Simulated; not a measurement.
# CaSnBH (built on the sites of a database entry of SrGaSnH): phonons up a ladder of methods

Wanted: the same phonon run on CaSnBH (built on the sites of a database entry of SrGaSnH) at several levels of theory.

Main program and level: unnamed code; DFT PBEsol, scalar-relativistic, plane waves, PAW, in the first sound run; inputs show where later runs differ.

The structure was built from a prototype and need not be the compound's stable phase.

## 1. The starting structure

It takes space group P3m1 (No. 156, trigonal). The conventional cell has a = 4.127 Å, b = 4.127 Å, c = 4.779 Å, α = 90.00°, β = 90.00°, γ = 120.00°. Nearest to Ca lie 3 H at 2.40 Å and 3 B at 3.05 Å. Nearest to B lie 1 H at 1.61 Å and 3 Sn at 2.49 Å and 3 Ca at 3.05 Å. Sn has 3 B at 2.49 Å nearest. H has 1 B at 1.61 Å and 3 Ca at 2.40 Å nearest. Farther neighbours are not listed.

Coordinates:

```cif
data_structure
_symmetry_space_group_name_H-M 'P 1'
_symmetry_Int_Tables_number 1
_cell_length_a 4.1270
_cell_length_b 4.1270
_cell_length_c 4.7790
_cell_angle_alpha 90.000
_cell_angle_beta 90.000
_cell_angle_gamma 120.000
_cell_volume 70.49
loop_
_atom_site_label
_atom_site_type_symbol
_atom_site_fract_x
_atom_site_fract_y
_atom_site_fract_z
_atom_site_occupancy
Ca1 Ca 0.00000 0.00000 0.00000 1
B2 B 0.66667 0.33333 0.60060 1
Sn3 Sn 0.33333 0.66667 0.45210 1
H4 H 0.66667 0.33333 0.93660 1
```

## 2. Rough relaxation

A rough relaxation comes first, because large forces or stress need no tight tolerances yet.

Input file input.yaml:

```yaml
crystal:
  lattice:
    - [4.12697, 0.0, 0.0]
    - [-2.06349, 3.57406, 0.0]
    - [0.0, 0.0, 4.77903]
  atoms:
    - { symbol: Ca, position: [0.0, 0.0, 0.0] }
    - { symbol: B, position: [0.6666666667, 0.3333333333, 0.6006] }
    - { symbol: Sn, position: [0.3333333333, 0.6666666667, 0.4521] }
    - { symbol: H, position: [0.6666666667, 0.3333333333, 0.9366] }
kpoints:
  mp_grid: { grid: [6, 6, 4] }
hamiltonian:
  xc: pbesol
scf:
  occupations: { method: gaussian, width: 0.1 }
output:
  forces: true
  stress: true
  eigenvalues: true
relax:
  adjacent_minimum: "off"
  f_tol: 0.05
  max_steps: 80
  cell: { stress_tol: 0.5 }
```

Command:

```sh
> dft run input.yaml --threads 8 --pin off --max-ram 14336MiB --backend cpu --events-out ev --progress --plain --runs-dir out
```

Numbers of over 12 decimals in the logs are rounded to 6 here.

What it wrote:

```text
The last accepted step is kept in <dir> (removed where the run ends without a failure and the disk answers)
Engine: dft, aarch64-unknown-linux-gnu
Pseudopotentials: kind: paw
Pseudopotential: Ca, paw, valence charge 10, recommended cutoff 420 eV (normal), Ca.paw
Pseudopotential: B, paw, valence charge 3, recommended cutoff 420 eV (normal), B.paw
[...]
cell:  # Å, volume = 62.3584 Å³
    - [3.863863, 2.7027126413607784e-6, -1.249575883559703e-17]
    - [-1.931934, 3.346202, 1.2495758835597022e-17]
    - [-1.4470092502499632e-17, 8.354298306047806e-18, 4.823037]
  atoms:
    - { symbol: Ca, position: [-3.390944971893629e-17, -1.697577224251154e-17, -0.035654] }
    - { symbol: B, position: [0.666667, 0.333333, 0.645112] }
    - { symbol: Sn, position: [0.333333, 0.666667, 0.470905] }
    - { symbol: H, position: [0.666667, 0.333333, 0.908937] }
[key lines of the parts left out:]
SCF converged after 4 iterations
Free energy (F): -7912.959000 eV
Fermi energy:    9.655421 eV
P = ⅓ Tr σ = -0.1727 GPa (-1.727 kbar)
```

Elapsed: 3.5 s, on 8 threads of Arm Neoverse V2, shared host; peak memory 0.44 GiB; 21 s of CPU time.

The steps of the relaxation:

| step | energy less that of the first step (eV) | largest force component (eV/Å) | pressure (GPa) | volume (Å³) |
| --- | --- | --- | --- | --- |
| 1 | 0.0000 | 1.7848 | -9.46 | 70.49 |
| 2 | -0.6779 | 1.4683 | -2.40 | 63.43 |
| 3 | -0.6030 | 2.1322 | 7.75 | 56.91 |
| 4 | -0.8234 | 0.4197 | -0.55 | 62.41 |
| 5 | -0.8302 | 0.0145 | -0.14 | 62.36 |
| 6* | -0.8278 | 0.0140 | -0.17 | 62.36 |

Relaxation steps marked * repeat the geometry before them on a plane-wave basis chosen anew for their cell, so energy and pressure can jump there. Relaxation step 3 was tried and not accepted.

The run keeps the 6 symmetry operations that it works with, so distortions that break them were not tested.

| conventional cell, symmetrised | before | after | change |
| --- | --- | --- | --- |
| a (Å) | 4.127 | 3.864 | -6.4 % |
| b (Å) | 4.127 | 3.864 | -6.4 % |
| c (Å) | 4.779 | 4.823 | +0.9 % |
| volume (Å³/atom) | 17.62 | 15.59 | -11.5 % |

The atoms that moved most (Å, as changes of fractional coordinates times the final cell):

| atom | dx | dy | dz | length |
| --- | --- | --- | --- | --- |
| B2 | 0.000 | 0.000 | 0.215 | 0.215 |
| Ca1 | 0.000 | 0.000 | -0.172 | 0.172 |
| H4 | 0.000 | 0.000 | -0.133 | 0.133 |
| Sn3 | 0.000 | 0.000 | 0.091 | 0.091 |

The relaxed structure:

```cif
data_structure
_symmetry_space_group_name_H-M 'P 1'
_symmetry_Int_Tables_number 1
_cell_length_a 3.8639
_cell_length_b 3.8639
_cell_length_c 4.8230
_cell_angle_alpha 90.000
_cell_angle_beta 90.000
_cell_angle_gamma 120.000
_cell_volume 62.36
loop_
_atom_site_label
_atom_site_type_symbol
_atom_site_fract_x
_atom_site_fract_y
_atom_site_fract_z
_atom_site_occupancy
Ca1 Ca 0.00000 0.00000 0.96435 1
B2 B 0.66667 0.33333 0.64511 1
Sn3 Sn 0.33333 0.66667 0.47091 1
H4 H 0.66667 0.33333 0.90894 1
```

A gap read on the k-mesh alone can miss the band edges.

Numbers from this step:

- pressure: -0.1727 GPa
- gap on the k-mesh: 1.104 eV
- volume per atom: 15.59 Å³
- direct gap on mesh: 1.899 eV

In this step the volume went from 17.62 to 15.59 Å³/atom.

## 3. Bringing the structure to rest

Harmonic phonons are second derivatives at a point where the forces vanish, and they are wanted at zero stress, so atoms and cell are relaxed first.

Input file input.yaml:

```yaml
crystal:
  lattice:
    - [3.8638633225, 2.7027e-06, 0.0]
    - [-1.9319340019, 3.3462024427, 0.0]
    - [0.0, 0.0, 4.8230369007]
  atoms:
    - { symbol: Ca, position: [0.0, 0.0, -0.0356541738] }
    - { symbol: B, position: [0.6666666667, 0.3333333333, 0.6451121198] }
    - { symbol: Sn, position: [0.3333333333, 0.6666666667, 0.4709052212] }
    - { symbol: H, position: [0.6666666667, 0.3333333333, 0.9089368328] }
kpoints:
  mp_grid: { grid: [9, 9, 6] }
hamiltonian:
  xc: pbesol
scf:
  occupations: { method: gaussian, width: 0.02 }
output:
  forces: true
  stress: true
  eigenvalues: true
relax:
  adjacent_minimum: "off"
  f_tol: 0.005
  max_steps: 80
  cell: { stress_tol: 0.05 }
```

What it wrote:

```text
[...]
Crystal: 4 atoms, lattice volume = 62.358 Å³
Basis set: ecut = 420 eV, 1229 PW (Γ), exchange–correlation on 54×54×72 points (8 copies of the dense FFT grid, shifted against one another)
Bands: 18, of which v1, the nominal top of the filled ones, is band 14 counted from 1 (13 counted from 0)
Symmetry: 6 space group operations
[...]
k-points: 62 of 486 (time reversal used)
[...]
--- Relaxed structure (4 steps of the walk, 3 accepted, 1 SCFs on fresh bases) ---
[...]
cell:  # Å, volume = 62.2662 Å³
    - [3.859253, 2.699500223695279e-6, 0]
    - [-1.929629, 3.342210, 0]
    - [0, 0, 4.827423]
  atoms:
[...]
- { symbol: B, position: [0.666667, 0.333333, 0.644960] }
    - { symbol: Sn, position: [0.333333, 0.666667, 0.471134] }
    - { symbol: H, position: [0.666667, 0.333333, 0.908564] }
[key lines of the parts left out:]
SCF converged after 4 iterations
Free energy (F): -7912.961698 eV
Fermi energy:    9.673367 eV
P = ⅓ Tr σ = 0.0031 GPa (0.031 kbar)
```

Run time: 5.1 s. Hardware: 8 threads; peak memory 0.5 GiB; 35 s of CPU time.

The steps of the relaxation:

| step | energy less that of the first step (eV) | largest force component (eV/Å) | pressure (GPa) | volume (Å³) |
| --- | --- | --- | --- | --- |
| 1 | 0.0000 | 0.0169 | -0.13 | 62.36 |
| 2 | 0.0001 | 0.0581 | 0.10 | 62.13 |
| 3 | -0.0002 | 0.0086 | -0.02 | 62.28 |
| 4 | -0.0002 | 0.0046 | 0.00 | 62.27 |
| 5* | -0.0001 | 0.0046 | 0.00 | 62.27 |

Relaxation steps marked * repeat the geometry before them on a plane-wave basis chosen anew for their cell, so energy and pressure can jump there. Relaxation step 2 was tried and not accepted.

Forces are held to the 6 operations that the run works with; a distortion that breaks them can't arise in this run.

| conventional cell, symmetrised | before | after | change |
| --- | --- | --- | --- |
| a (Å) | 3.864 | 3.859 | -0.1 % |
| b (Å) | 3.864 | 3.859 | -0.1 % |
| c (Å) | 4.823 | 4.827 | +0.1 % |
| volume (Å³/atom) | 15.59 | 15.57 | -0.1 % |

Final coordinates:

```xyz
4
Lattice="3.8593 0.0000 0.0000 -1.9296 3.3422 0.0000 0.0000 0.0000 4.8274" Properties=species:S:1:pos:R:3 pbc="T T T"
Ca    0.0000    0.0000   -0.1707
B     1.9296    1.1141    3.1135
Sn    0.0000    2.2281    2.2744
H     1.9296    1.1141    4.3860
```

This step gave:

- pressure: 0.003134 GPa
- gap on the k-mesh: 1.094 eV
- volume per atom: 15.57 Å³

In this step the volume went from 15.59 to 15.57 Å³/atom.

## 4. Relaxing to small forces for the phonons

Phonons need a cell at rest on their own settings, so the relaxation is repeated with tight tolerances on forces and stress on the k mesh and occupations of the first response run.

Input file input.yaml:

```yaml
crystal:
  lattice:
    - [3.8592532572, 2.6995e-06, 0.0]
    - [-1.9296289665, 3.3422100106, 0.0]
    - [0.0, 0.0, 4.8274231115]
  atoms:
    - { symbol: Ca, position: [0.0, 0.0, -0.0353582635] }
    - { symbol: B, position: [0.6666666667, 0.3333333333, 0.644959926] }
    - { symbol: Sn, position: [0.3333333333, 0.6666666667, 0.471133893] }
    - { symbol: H, position: [0.6666666667, 0.3333333333, 0.9085644444] }
kpoints:
  mp_grid: { grid: [9, 9, 6] }
hamiltonian:
  xc: pbesol
scf:
  occupations: { method: fixed }
output:
  forces: true
  stress: true
  eigenvalues: true
relax:
  adjacent_minimum: "off"
  f_tol: 0.001
  max_steps: 60
  cell: { stress_tol: 0.01 }
```

What it wrote:

```text
[...]
Crystal: 4 atoms, lattice volume = 62.266 Å³
Basis set: ecut = 420 eV, 1229 PW (Γ), exchange–correlation on 54×54×72 points (8 copies of the dense FFT grid, shifted against one another)
Bands: 18, of which v1, the nominal top of the filled ones, is band 14 counted from 1 (13 counted from 0)
Symmetry: 6 space group operations
[...]
k-points: 62 of 486 (time reversal used)
[...]
--- Relaxed structure (4 steps of the walk, 3 accepted, 1 SCFs on fresh bases) ---
[...]
cell:  # Å, volume = 62.2651 Å³
    - [3.859350, 2.6996048103337744e-6, 0]
    - [-1.929677, 3.342294, 0]
    - [0, 0, 4.827095]
  atoms:
[...]
- { symbol: B, position: [0.666667, 0.333333, 0.644885] }
    - { symbol: Sn, position: [0.333333, 0.666667, 0.471165] }
    - { symbol: H, position: [0.666667, 0.333333, 0.908536] }
[key lines of the parts left out:]
SCF converged after 8 iterations
Free energy (F): -7912.961698 eV
Fermi energy:    9.126619 eV
P = ⅓ Tr σ = 0.0018 GPa (0.018 kbar)
```

It took 5 s on 8 threads; peak memory 0.5 GiB.

Little changed from the start: no atom moved by 0.005 Å and no cell edge by 0.1 %.

Numbers from this step:

```yaml
pressure: 0.001785 GPa
gap_on_the_k_mesh: 1.095 eV
```

The largest force component left is 0.48 meV/Å and the pressure is 0.002 GPa, within the tolerances set. The cell now holds 15.57 Å³/atom.

(Part 1 of 4 ends here.)

[Logs are printed without paths, hosts, clocks, repeated set-up lines and the standing remarks that a program may print on its own settings, such as how far it seeks lower states.]

[Hosts, paths, dates, database ids (printed as entryN), source tags and the programs' standing remarks are cut or masked in the printed files.]
